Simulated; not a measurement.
# linear Sr chain under tension and compression

Aim: how do moment and conductance of the linear Sr chain follow its length?

Program: an electronic-structure code. Level of theory: DFT PBE, plane waves, PAW; relaxation of a chain's period, in the first sound run; inputs show where later runs differ. Results are calculated unless marked as measured.

### Step 1. The starting structure

The cell holds 1 atom: 1 Sr. Its edges and angles: a = 12.000 Å, b = 12.000 Å, c = 3.627 Å, α = 90.0°, β = 90.0°, γ = 90.0°. Vacuum lies along a and b. The structure's axis is c.

### Step 2. Relaxing the period

Band widths follow the bond lengths, so the chain is relaxed first. The atoms and the third cell vector are free; the box across stays fixed as vacuum. Moments are seeded so that a magnetic state can form if it lies lower. A Fermi-Dirac smearing is set since the result may be a metal. The pressure printed is a third of the stress's trace over the whole box, vacuum included; only the stress along the axis is relaxed.

input.yaml

```yaml
crystal:
  lattice:
    - [12.0, 0.0, 0.0]
    - [0.0, 12.0, 0.0]
    - [0.0, 0.0, 3.627]
  atoms:
    - { symbol: Sr, position: [0.5, 0.5, 0.0], spin: 0.5 }
magnetization:
  spin_polarized: true
kpoints:
  mp_grid: { grid: [1, 1, 23] }
scf:
  occupations: { method: fermi_dirac, width: 0.05 }
hamiltonian:
  xc: pbe
relax:
  cell: { fix: [a, b, alpha, beta, gamma] }
  max_steps: 60
```

On the command line:

```console
$ dft run input.yaml --threads 8 --pin off --max-ram 16384MiB --backend cpu --events-out ev --progress --plain --runs-dir out
```

Then come: at a set period, period over the relaxed period 0.88, k-mesh 1×1×21; at a set period, period over the relaxed period 0.92, k-mesh 1×1×20; at a set period, period over the relaxed period 0.96, k-mesh 1×1×19; at a set period, period over the relaxed period 1, k-mesh 1×1×18; at a set period, period over the relaxed period 1.04, k-mesh 1×1×18; at a set period, period over the relaxed period 1.08, k-mesh 1×1×17; the chain at a fixed length, period over the relaxed period 1.13, k-mesh 1×1×16; at a set period, period over the relaxed period 1.2, k-mesh 1×1×15; at a set period, period over the relaxed period 1.3, k-mesh 1×1×14; comparing the runs.

Before running: what should come out for the conductance at period × 0.88?

The conductance goes from 1.21 G₀ at the shortest period to 2.3e-9 G₀ at the longest, as band edges move through the Fermi level. Transport is coherent and elastic here: the atoms are frozen, so scattering by vibrations plays no part. No search over magnetic orders was made; another may lie lower.

- relaxed cell length: 4.491 Å
- conductance at period × 0.88: 1.21 G₀
- conductance at period × 1.0: 0.00257 G₀
- conductance at period × 1.13: 7.4e-6 G₀
- conductance at period × 1.3: 2.3e-9 G₀
- absolute moment at period × 0.88: 0.168 μB
- absolute moment at period × 1.0: 0 μB
- absolute moment at period × 1.3: 0 μB

One term of the program's error estimate for a conductance, of a junction or of the perfect wire, reaches 20 % in this session. For the perfect chain only parallel moments were started; its antiparallel and spiral orders were not tested. Conductances of a perfect chain off the multiples of half a G0 come from band edges within the thermal window; the square box also splits pairs of bands that an isolated chain keeps degenerate, which moves such edges. The lead's cell of one atom keeps the chain straight and evenly spaced; a zigzag or dimerised form may lie lower.

Measured cost of this study's runs, whether or not they are used above (PBE, spin-polarised, Sr, 1 atom, cutoff 420 eV), all on 8 threads of Arm Neoverse V1, shared host:

| run | k-mesh | runs | wall time |
| --- | --- | --- | --- |
| cell relaxation | 1×1×23 | 1 | 21 s |
| SCF and transmission | 1×1×21 | 1 | 86 s |
| SCF and transmission | 1×1×20 | 1 | 4.8 min |
| SCF and transmission | 1×1×19 | 1 | 3.9 min |
| SCF and transmission | 1×1×18 | 2 | 4.2 to 4.4 min each |
| SCF and transmission | 1×1×17 | 1 | 4.3 min |
| SCF and transmission | 1×1×16 | 1 | 4.6 min |
| SCF and transmission | 1×1×15 | 1 | 4.4 min |
| SCF and transmission | 1×1×14 | 1 | 4.2 min |

[Logs are printed without paths, hosts, clocks, repeated set-up lines and the standing remarks that a program may print on its own settings, such as how far it seeks lower states.]

[Hosts, paths, dates, database ids (printed as entryN), source tags and the programs' standing remarks are cut or masked in the printed files.]
